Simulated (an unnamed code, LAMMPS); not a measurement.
**A faulty run on Mg2+ TFSI- in gamma-butyrolactone at 370 K (110 atoms)**

Program: the unnamed code. The cell: 4 N, 8 S, 24 O, 24 C, 24 F, 24 H and 2 Mg.

input.yaml

```yaml
crystal:
  lattice:
    - [11.53383, 0.0, 0.0]
    - [0.0, 11.53383, 0.0]
    - [0.0, 0.0, 11.53383]
  atoms:
    - { symbol: Xx, position: [0.06556, 0.46466, 0.21385] }
    - { symbol: S, position: [0.08505, 0.59684, 0.17724] }
    - { symbol: O, position: [0.18361, 0.64898, 0.23138] }
    - { symbol: O, position: [0.97718, 0.6626, 0.17558] }
    - { symbol: C, position: [0.1185, 0.58598, 0.0338] }
    - { symbol: F, position: [0.06998, 0.49605, 0.98096] }
    - { symbol: F, position: [0.23252, 0.57277, 0.02093] }
    - { symbol: F, position: [0.09261, 0.68183, 0.96913] }
    - { symbol: S, position: [0.06915, 0.44995, 0.34312] }
    - { symbol: O, position: [0.13585, 0.53349, 0.40526] }
    - { symbol: O, position: [0.07906, 0.32876, 0.38252] }
    - { symbol: C, position: [0.91358, 0.48705, 0.37742] }
    - { symbol: F, position: [0.84582, 0.40563, 0.43924] }
    - { symbol: F, position: [0.85231, 0.49851, 0.28057] }
    - { symbol: F, position: [0.90868, 0.5949, 0.43334] }
    - { symbol: "N", position: [0.46259, 0.81369, 0.1589] }
    - { symbol: S, position: [0.38747, 0.86166, 0.26065] }
    - { symbol: O, position: [0.35165, 0.77213, 0.34109] }
    [... 86 atom lines left out ...]
    - { symbol: H, position: [0.93301, 0.16118, 0.5033] }
    - { symbol: H, position: [0.87451, 0.00818, 0.4919] }
    - { symbol: H, position: [0.77656, 0.04872, 0.3279] }
    - { symbol: H, position: [0.80657, 0.19615, 0.35665] }
    - { symbol: Mg, position: [0.21725, 0.05027, 0.09427] }
    - { symbol: Mg, position: [0.2824, 0.61765, 0.40729] }
kpoints:
  mp_grid: { grid: [1, 1, 1] }
hamiltonian:
  xc: pbe
  dispersion: d3bj
scf:
  occupations: { method: fermi_dirac, width: 0.025 }
  max_iter: 75
output:
  forces: true
```

Run with:

```console
dft run input.yaml --threads 4 --pin off --max-ram 8192MiB --backend cpu --events-out ev --progress --plain --runs-dir out
```

Log:

```text
Error: YAML parse error: error: line 7 column 17: `Xx` is not an element symbol (H … Og, case-exact)
 --> <input>:7:17
  |
5 |     - [0.0, 0.0, 11.53383]
6 |   atoms:
7 |     - { symbol: Xx, position: [0.06556, 0.46466, 0.21385] }
  |                 ^ `Xx` is not an element symbol (H … Og, case-exact)
8 |     - { symbol: S, position: [0.08505, 0.59684, 0.17724] }
9 |     - { symbol: O, position: [0.18361, 0.64898, 0.23138] }
  |
```

Wall time 0.03 s (4 threads of Arm Neoverse V2, shared host); peak memory 0.019 GiB.

Q: Name the fault and the fix.

An unknown element: crystal.atoms[0].symbol = "Xx".

The fix is to type the element's symbol rightly.

The program refused it before any cycle.

[Logs are printed without paths, hosts, clocks, repeated set-up lines and the standing remarks that a program may print on its own settings, such as how far it seeks lower states.]

[Hosts, paths, dates, database ids (printed as entryN), source tags and the programs' standing remarks are cut or masked in the printed files.]
